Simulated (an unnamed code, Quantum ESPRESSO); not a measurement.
# The work function of Nb(110), 5 layers, level by level, part 2 of 5

How much energy does it take to lift an electron out of Nb(110), 5 layers, and how far do the settings matter?

Quantum ESPRESSO 7.5; plane-wave DFT, PBE, GBRV ultrasoft pseudopotentials; geometry and cross-check by the unnamed code with PAW datasets.

So far. Step 2 (Geometry from the unnamed code): The relaxation lowers the energy by 6 meV an atom. Held were the atoms numbered 3; the forces quoted are those on the free ones.

## (3) Self-consistent run

The work function is the vacuum level less the Fermi level, so the run needs a vacuum wide enough for a flat potential.

Level of this step: plane-wave DFT, PBE, GBRV ultrasoft pseudopotentials (Quantum ESPRESSO 7.5).

scf.in

```
&control
  prefix = 'scf'
  outdir = './out'
  pseudo_dir = './pseudo'
  calculation = 'scf'
  tprnfor = .true.
/
&system
  ibrav = 0
  nat = 5
  ntyp = 1
  ecutwfc = 40
  ecutrho = 200
  occupations = 'smearing'
  smearing = 'mv'
  degauss = 0.02
/
&electrons
  conv_thr = 1e-07
  mixing_beta = 0.4
  electron_maxstep = 120
  mixing_mode = 'local-TF'
/
ATOMIC_SPECIES
  Nb  92.9064  nb_pbe_v1.uspp.F.UPF
CELL_PARAMETERS angstrom
  2.33345237790000 -1.65000000000000 0.00000000000000
  2.33345237790000 1.65000000000000 0.00000000000000
  0.00000000000000 0.00000000000000 25.33380951170000
ATOMIC_POSITIONS crystal
  Nb  -0.000000000000 -0.000000000000 0.318424746304
  Nb  0.500000000000 0.500000000000 0.406920383129
  Nb  0.000000000000 0.000000000000 0.500000000000
  Nb  0.500000000000 0.500000000000 0.593079602514
  Nb  0.000000000000 0.000000000000 0.681575250506
K_POINTS automatic
  10 10 1 0 0 0
```

Launch:

```
$ OMP_NUM_THREADS=1 mpirun -n 4 pw.x -nk 4 -in scf.in > scf.out
```

Log:

```text
Program PWSCF v.7.5 starts
[citation notice left out]

     Parallel version (MPI & OpenMP), running on       4 processor cores
     Number of MPI processes:                 4
     Threads/MPI process:                     1

     MPI processes distributed on     1 nodes
[...]
Current dimensions of program PWSCF are:
     Max number of different atomic species (ntypx) = 10
     Max number of k-points (npk) =  40000
     Max angular momentum in pseudopotentials (lmaxx) =  4
     Message from routine setup:
     using ibrav=0 with symmetry is DISCOURAGED, use correct ibrav instead

     K-points division:     npool     =       4
     Subspace diagonalization in iterative solution of the eigenvalue problem:
     a serial algorithm will be used

     G-vector sticks info
     --------------------
     sticks:   dense  smooth     PW     G-vecs:    dense   smooth      PW
     Sum         437     345    117                62775    45001    8439

     Using Slab Decomposition

     bravais-lattice index     =            0
     lattice parameter (alat)  =       5.4006  a.u.
     unit-cell volume          =    1316.4670 (a.u.)^3
     number of atoms/cell      =            5
     number of atomic types    =            1
     number of electrons       =        65.00
     number of Kohn-Sham states=           40
     kinetic-energy cutoff     =      40.0000  Ry
     charge density cutoff     =     200.0000  Ry
     scf convergence threshold =      1.0E-07
     mixing beta               =       0.4000
     number of iterations used =            8  local-TF  mixing
     Exchange-correlation= SLA  PW   PBE  PBE
                           (   1   4   3   4   0   0   0)

     celldm(1)=   5.400618  celldm(2)=   0.000000  celldm(3)=   0.000000
     celldm(4)=   0.000000  celldm(5)=   0.000000  celldm(6)=   0.000000

     crystal axes: (cart. coord. in units of alat)
               a(1) = (   0.816497  -0.577350   0.000000 )
               a(2) = (   0.816497   0.577350   0.000000 )
               a(3) = (   0.000000   0.000000   8.864534 )

     reciprocal axes: (cart. coord. in units 2 pi/alat)
               b(1) = (  0.612372 -0.866025  0.000000 )
               b(2) = (  0.612372  0.866025 -0.000000 )
               b(3) = ( -0.000000  0.000000  0.112809 )

     PseudoPot. # 1 for Nb read from file:
     ./pseudo/nb_pbe_v1.uspp.F.UPF
     Pseudo is Ultrasoft + core correction, Zval = 13.0
     Generated by new atomic code, or converted to UPF format
     Using radial grid of  887 points,  6 beta functions with:
                l(1) =   0
                l(2) =   0
                l(3) =   1
                l(4) =   1
                l(5) =   2
                l(6) =   2
     Q(r) pseudized with  6 coefficients,  rinner =    1.000   1.000   1.000
                                                       1.000   1.000

     atomic species   valence    mass     pseudopotential
     Nb               13.00    92.90640     Nb( 1.00)

      8 Sym. Ops., with inversion, found

   Cartesian axes

     site n.     atom                  positions (alat units)
         1        Nb     tau(   1) = (   0.0000000   0.0000000   2.8226871  )
         2        Nb     tau(   2) = (   0.8164966   0.0000000   3.6071597  )
         3        Nb     tau(   3) = (   0.0000000   0.0000000   4.4322672  )
         4        Nb     tau(   4) = (   0.8164966   0.0000000   5.2573745  )
         5        Nb     tau(   5) = (   0.0000000   0.0000000   6.0418472  )

     number of k points=    31  Marzari-Vanderbilt smearing, width (Ry)=  0.0200
                       cart. coord. in units 2pi/alat
        k(    1) = (   0.0000000   0.0000000   0.0000000), wk =   0.0200000
        k(    2) = (   0.0612372   0.0866025   0.0000000), wk =   0.0800000
        k(    3) = (   0.1224745   0.1732051   0.0000000), wk =   0.0800000
        k(    4) = (   0.1837117   0.2598076   0.0000000), wk =   0.0800000
        k(    5) = (   0.2449490   0.3464102   0.0000000), wk =   0.0800000
        k(    6) = (  -0.3061862  -0.4330127   0.0000000), wk =   0.0400000
        k(    7) = (   0.1224745   0.0000000   0.0000000), wk =   0.0400000
        k(    8) = (   0.1837117   0.0866025   0.0000000), wk =   0.0800000
        k(    9) = (   0.2449490   0.1732051   0.0000000), wk =   0.0800000
        k(   10) = (   0.3061862   0.2598076   0.0000000), wk =   0.0800000
[...]
k(   31) = (  -0.6123724   0.0000000   0.0000000), wk =   0.0200000

     Dense  grid:    62775 G-vectors     FFT dimensions: (  25,  25, 216)

     Smooth grid:    45001 G-vectors     FFT dimensions: (  24,  24, 200)

     Check: negative core charge=   -0.000001

     Initial potential from superposition of free atoms

     starting charge      64.9863, renormalised to      65.0000

     negative rho (up, down):  3.265E-03 0.000E+00
     Starting wfcs are   65 randomized atomic wfcs

     Self-consistent Calculation

     iteration #  1     ecut=    40.00 Ry     beta= 0.40
     Davidson diagonalization with overlap
     ethr =  1.00E-02,  avg # of iterations =  2.0

     negative rho (up, down):  1.166E-03 0.000E+00

     total energy              =    -589.57057834 Ry
     estimated scf accuracy    <       5.36113342 Ry

     iteration #  2     ecut=    40.00 Ry     beta= 0.40
[...]
negative rho (up, down):  3.449E-04 0.000E+00

[...]
total energy              =    -589.48926414 Ry
     estimated scf accuracy    <       1.16739086 Ry

     iteration #  3     ecut=    40.00 Ry     beta= 0.40
[...]
negative rho (up, down):  1.359E-04 0.000E+00

[...]
total energy              =    -589.49579178 Ry
     estimated scf accuracy    <       0.16333543 Ry

     iteration #  4     ecut=    40.00 Ry     beta= 0.40
[...]
negative rho (up, down):  1.065E-04 0.000E+00

[...]
total energy              =    -589.51812360 Ry
     estimated scf accuracy    <       0.71371389 Ry

     iteration #  5     ecut=    40.00 Ry     beta= 0.40
[...]
negative rho (up, down):  5.518E-05 0.000E+00

[...]
total energy              =    -589.51029388 Ry
     estimated scf accuracy    <       0.31787947 Ry

     iteration #  6     ecut=    40.00 Ry     beta= 0.40
[...]
negative rho (up, down):  4.214E-05 0.000E+00

[...]
total energy              =    -589.51552128 Ry
     estimated scf accuracy    <       0.01576036 Ry

     iteration #  7     ecut=    40.00 Ry     beta= 0.40
[...]
negative rho (up, down):  6.674E-05 0.000E+00

[...]
total energy              =    -589.51077786 Ry
     estimated scf accuracy    <       0.13971755 Ry

     iteration #  8     ecut=    40.00 Ry     beta= 0.40
[...]
negative rho (up, down):  2.022E-04 0.000E+00

[...]
total energy              =    -589.51313850 Ry
     estimated scf accuracy    <       0.00793183 Ry

     iteration #  9     ecut=    40.00 Ry     beta= 0.40
[...]
negative rho (up, down):  1.852E-03 0.000E+00

[...]
total energy              =    -589.51295679 Ry
     estimated scf accuracy    <       0.00342835 Ry

     iteration # 10     ecut=    40.00 Ry     beta= 0.40
[...]
negative rho (up, down):  4.968E-03 0.000E+00

[...]
total energy              =    -589.51318058 Ry
     estimated scf accuracy    <       0.00490888 Ry

     iteration # 11     ecut=    40.00 Ry     beta= 0.40
[...]
negative rho (up, down):  3.232E-03 0.000E+00

[...]
total energy              =    -589.51318823 Ry
     estimated scf accuracy    <       0.00173106 Ry

     iteration # 12     ecut=    40.00 Ry     beta= 0.40
[...]
negative rho (up, down):  3.609E-03 0.000E+00

[...]
total energy              =    -589.51331959 Ry
     estimated scf accuracy    <       0.00009907 Ry

     iteration # 13     ecut=    40.00 Ry     beta= 0.40
[...]
negative rho (up, down):  3.293E-03 0.000E+00

[...]
total energy              =    -589.51332426 Ry
     estimated scf accuracy    <       0.00006531 Ry

     iteration # 14     ecut=    40.00 Ry     beta= 0.40
[...]
negative rho (up, down):  3.382E-03 0.000E+00

[...]
total energy              =    -589.51333123 Ry
     estimated scf accuracy    <       0.00000286 Ry

     iteration # 15     ecut=    40.00 Ry     beta= 0.40
[...]
negative rho (up, down):  3.384E-03 0.000E+00

[...]
total energy              =    -589.51333186 Ry
     estimated scf accuracy    <       0.00000100 Ry

     iteration # 16     ecut=    40.00 Ry     beta= 0.40
[...]
negative rho (up, down):  3.372E-03 0.000E+00

[...]
total energy              =    -589.51333200 Ry
     estimated scf accuracy    <       0.00000019 Ry

     iteration # 17     ecut=    40.00 Ry     beta= 0.40
[...]
negative rho (up, down):  3.368E-03 0.000E+00

[...]
End of self-consistent calculation

          k = 0.0000 0.0000 0.0000 (  5715 PWs)   bands (ev):

   -48.5697 -48.5681 -48.3476 -48.2449 -48.1850 -25.1015 -24.9844 -24.5763
   -24.2410 -24.2311 -24.1256 -24.0073 -23.9393 -23.9393 -23.8399 -23.8299
   -23.7365 -23.7175 -23.7152 -23.7062   0.3487   1.0756   1.9438   2.3000
     2.3074   4.3431   4.5437   5.1216   5.5511   5.6826   5.7581   6.1739
     6.2010   6.2116   6.5327   7.0742   7.1861   7.8804   8.6290   8.6465

          k = 0.0612 0.0866 0.0000 (  5672 PWs)   bands (ev):

   -48.5559 -48.5545 -48.3334 -48.2350 -48.1779 -25.0680 -24.9680 -24.5986
   -24.3279 -24.2720 -24.1531 -24.0121 -23.9922 -23.9829 -23.9088 -23.8119
   -23.8103 -23.7632 -23.7537 -23.7272   0.6462   1.3585   2.2272   2.5871
     2.6048   4.4136   4.5924   5.1463   5.3980   5.5248   5.7643   5.9471
     6.0352   6.4208   6.6432   6.6691   7.2678   7.4596   8.4259   8.4561

          k = 0.1225 0.1732 0.0000 (  5653 PWs)   bands (ev):

   -48.5193 -48.5186 -48.2949 -48.2092 -48.1606 -24.9809 -24.9352 -24.6871
   -24.5454 -24.4301 -24.2990 -24.1604 -24.0786 -24.0367 -24.0216 -23.9515
   -23.8674 -23.8257 -23.7629 -23.7389   1.4232   2.0306   2.8058   3.2406
     3.2693   4.5362   4.5985   5.0543   5.2759   5.2774   5.4146   5.6769
     5.7972   5.9175   6.2433   7.1685   7.1976   8.0726   8.4275   8.4922

          k = 0.1837 0.2598 0.0000 (  5614 PWs)   bands (ev):

   -48.4737 -48.4734 -48.2431 -48.1774 -48.1428 -24.9530 -24.9250 -24.8567
   -24.8007 -24.6060 -24.5564 -24.3570 -24.1906 -24.1152 -24.0966 -23.9837
   -23.9312 -23.8344 -23.7576 -23.7502   2.3053   2.5371   2.9563   3.3492
     3.6680   4.5599   4.7133   4.7536   4.9942   5.3610   5.3693   5.6024
     5.7876   5.9222   6.0927   8.1320   8.1692   8.4534   8.6963   8.9274

          k = 0.2449 0.3464 0.0000 (  5625 PWs)   bands (ev):

   -48.4363 -48.4363 -48.1932 -48.1517 -48.1362 -25.0950 -25.0680 -25.0021
   -24.9464 -24.7983 -24.5611 -24.4211 -24.2528 -24.1892 -24.1522 -23.9963
   -23.9801 -23.8204 -23.7655 -23.7514   2.5220   2.5651   2.9503   3.1149
     3.5712   4.4223   4.4947   4.6506   4.6630   4.8064   5.5674   6.0650
     6.5193   6.9108   7.4289   8.6020   8.7942   8.9471   9.0577   9.1928

          k =-0.3062-0.4330 0.0000 (  5622 PWs)   bands (ev):

   -48.4220 -48.4220 -48.1656 -48.1421 -48.1420 -25.1718 -25.1419 -25.0728
   -24.9931 -24.8983 -24.4871 -24.4150 -24.2790 -24.2227 -24.1927 -24.0007
   -23.9964 -23.8070 -23.7785 -23.7484   2.4362   2.4783   2.9740   3.0121
     3.5262   4.3468   4.3932   4.5494   4.5525   4.5908   5.9081   6.2919
     6.9143   7.4916   8.2626   8.8522   8.9029   8.9305   8.9634   9.1975

[...]
the Fermi energy is     6.0144 ev

!    total energy              =    -589.51333199 Ry
     estimated scf accuracy    <       0.00000007 Ry
     smearing contrib. (-TS)   =       0.00108704 Ry
     internal energy E=F+TS    =    -589.51441903 Ry

     The total energy is F=E-TS. E is the sum of the following terms:
     one-electron contribution =   -4727.68142034 Ry
     hartree contribution      =    2369.91796421 Ry
     xc contribution           =     -92.03979510 Ry
     ewald contribution        =    1860.28883220 Ry

     convergence has been achieved in  17 iterations

     negative rho (up, down):  3.368E-03 0.000E+00

     Forces acting on atoms (cartesian axes, Ry/au):

     atom    1 type  1   force =     0.00000000    0.00000000    0.00240269
     atom    2 type  1   force =     0.00000000    0.00000000   -0.00181855
     atom    3 type  1   force =     0.00000000    0.00000000    0.00000000
     atom    4 type  1   force =     0.00000000    0.00000000    0.00181855
     atom    5 type  1   force =     0.00000000    0.00000000   -0.00240269

     Total force =     0.004261     Total SCF correction =     0.001114
     SCF correction compared to forces is large: reduce conv_thr to get better values

[...]
=------------------------------------------------------------------------------=
   JOB DONE.
=------------------------------------------------------------------------------=
```

This step gave:

| Quantity | Value |
| --- | --- |
| free energy | -8020.7375 eV |
| Fermi energy | 6.014 eV |

The run needed 17 iterations to bring the estimated error under 1e-07 Ry; the largest force on any atom, held or free, is 0.06 eV/Å.

## (4) Electrostatic potential

plot_num = 11 writes the bare and Hartree potential. It leaves out exchange and correlation, which fade slowly, so it flattens close to the surface.

pot.in

```
&inputpp
  prefix = 'scf'
  outdir = './out'
  filplot = 'pot.dat'
  plot_num = 11
/
```

Launch:

```
$ OMP_NUM_THREADS=1 mpirun -n 4 pp.x -in pot.in > pot.out
```

Log:

```text
[banner, memory and clock lines left out]
Program POST-PROC v.7.5 starts

          URL

     ./out/scf.save/

     IMPORTANT: XC functional enforced from input :
     Exchange-correlation= PBE
                           (   1   4   3   4   0   0   0)
     Any further DFT definition will be discarded
     Please, verify this is what you really want

     Check: negative core charge=   -0.000001

     negative rho (up, down):  3.368E-03 0.000E+00

     Calling punch_plot, plot_num =  11
     Writing data to file  pot.dat
     Message from routine chdens:
     namelist plot not found or invalid, exiting
```

This step gave:

* work function of the upper face: 4.553 eV
* slope of the potential above: 0.001305 eV/Å
* upper vacuum line continued to the top atoms, over the Fermi level: 4.546 eV
* work function of the lower face: 4.553 eV
* slope of the potential below: -8.91e-4 eV/Å
* lower vacuum line continued to the bottom atoms, over the Fermi level: 4.548 eV

The potential energy, planar mean oscillates, so the rows of the table below give means over windows of 2.35 Å about each position, cut where the curve ends. Its maxima inside the range that stand out by 2 % of the span (Å: eV): 9.1: -1.91, 11.5: -0.976, 13.8: -0.976, 16.2: -1.91. Its minima: 8.1: -31.2, 10.3: -31.1, 12.7: -31.0, 15.0: -31.1, 17.2: -31.2.

Electrostatic potential energy of an electron; zero at the Fermi level. Potential energy, planar mean against z; means over each step:

| z (Å) | potential energy, planar mean (eV) |
| --- | --- |
| 1.18 | 4.55 |
| 3.53 | 4.55 |
| 5.88 | 3.38 |
| 8.23 | -14.1 |
| 10.58 | -13.7 |
| 12.93 | -13.7 |
| 15.28 | -14.0 |
| 17.63 | -13.3 |
| 19.98 | 4.17 |
| 22.33 | 4.55 |
| 24.68 | 4.55 |

Electrostatic potential energy in the ca plane at fractional y = 0.000, with atoms of Nb within 0.2 Å of it. With pseudopotentials it is smooth inside the atoms' cores, unlike the true potential.

Ten even steps from '0' (-130 eV) to '9' (5 eV), each cell a mean:
```
99972015899999986102799999998400389999999999
99986458999999998546899999999754789999999999
99998889999999999888999999999988999999999999
99999999999999999999999999999999999999999999
99999999999999999999999999999999999999999999
99987678999999998767999999999876899999999999
99974126999999996213799999998511589999999999
99961004899999985000699999998300279999999999
```
Columns run along c (16.0 Å, from fractional 0.25 to 0.88 of the cell; values clipped at the 3rd and 97th percentile), rows up along a (2.9 Å). Atoms in or near the plane, at fractional coordinates: Nb at (0.32, 0.00), Nb at (0.50, 0.00), Nb at (0.68, 0.00).

The vacuum is flat to 1.3 meV/Å, so its level is well defined. Inside the slab the curve depends on the local part of the pseudopotentials; only the vacuum level has a meaning of its own.

## (5) Planar and running averages

A running mean over one period damps the atomic wiggles and leaves the mean of this pseudopotential's potential.

avg.in

```
1
pot.dat
1.0
434
3
4.4095859191
```

Launch:

```
$ OMP_NUM_THREADS=1 average.x < avg.in > avg.out
```

Log:

```text
[banner, memory and clock lines left out]
Program AVERAGE v.7.5 starts

          URL

     Reading header from file  pot.dat
     Reading data from file  pot.dat
     Output written to file avg.dat

[...]
```

Numbers from this step:

* average.x's running mean inside the slab, on the run's own zero: -7.640 eV
* mean potential by an exact Fourier window inside the slab, on the run's own zero: -7.649 eV

Electrostatic potential energy of an electron; zero at the Fermi level; window 2.3335 Å. Potential energy against z:

| z (Å) | planar mean (eV) | running mean (eV) |
| --- | --- | --- |
| 0.0 | 4.55 | 4.55 |
| 0.5 | 4.55 | 4.55 |
| 1.0 | 4.55 | 4.55 |
| 1.5 | 4.55 | 4.55 |
| 2.0 | 4.55 | 4.55 |
| 2.5 | 4.55 | 4.55 |
| 3.0 | 4.55 | 4.55 |
| 3.5 | 4.55 | 4.55 |
| 4.0 | 4.55 | 4.54 |
| 4.5 | 4.53 | 4.50 |
| 5.0 | 4.49 | 4.39 |
| 5.5 | 4.35 | 4.06 |
| 6.0 | 3.93 | 3.11 |
| 6.5 | 2.73 | 0.0919 |
| 7.0 | -0.712 | -6.85 |
| 7.5 | -12.7 | -12.7 |
| 8.0 | -30.9 | -14.3 |
| 8.5 | -18.3 | -14.5 |
| 9.0 | -2.85 | -14.8 |
| 9.5 | -4.67 | -14.6 |
| 10.0 | -23.7 | -14.3 |
| 10.5 | -28.1 | -14.1 |
| 11.0 | -7.62 | -13.6 |
| 11.5 | -1.06 | -13.1 |
| 12.0 | -8.44 | -13.6 |
| 12.5 | -28.7 | -14.1 |
| 13.0 | -22.6 | -14.0 |
| 13.5 | -3.96 | -13.4 |
| 14.0 | -1.53 | -13.1 |
| 14.5 | -14.1 | -13.8 |
| 15.0 | -31.0 | -14.2 |
| 15.5 | -16.2 | -14.4 |
| 16.0 | -2.51 | -14.7 |
| 16.5 | -5.70 | -14.7 |
| 17.0 | -25.5 | -14.5 |
| 17.5 | -26.9 | -14.0 |
| 18.0 | -6.82 | -11.2 |
| 18.5 | 0.851 | -4.28 |
| 19.0 | 3.27 | 1.50 |
| 19.5 | 4.12 | 3.54 |
| 20.0 | 4.41 | 4.21 |
| 20.5 | 4.51 | 4.44 |
| 21.0 | 4.54 | 4.52 |
| 21.5 | 4.55 | 4.54 |
| 22.0 | 4.55 | 4.55 |
| 22.5 | 4.55 | 4.55 |
| 23.0 | 4.55 | 4.55 |
| 23.5 | 4.55 | 4.55 |
| 24.0 | 4.55 | 4.55 |
| 24.5 | 4.55 | 4.55 |
| 25.0 | 4.55 | 4.55 |

Where the running mean is not flat inside, average.x's window, rounded to the grid, doesn't match the spacings there.

(Continued in part 3 of 5.)

[Logs are printed without paths, hosts, clocks, repeated set-up lines and the standing remarks that a program may print on its own settings, such as how far it seeks lower states.]

[Hosts, paths, dates, database ids (printed as entryN), source tags and the programs' standing remarks are cut or masked in the printed files.]

[Maps of the electrostatic potential energy from the unnamed code leave out the sawtooth potential of an applied field or a dipole correction, so their vacuum need not be flat; planar profiles and work functions include it.]
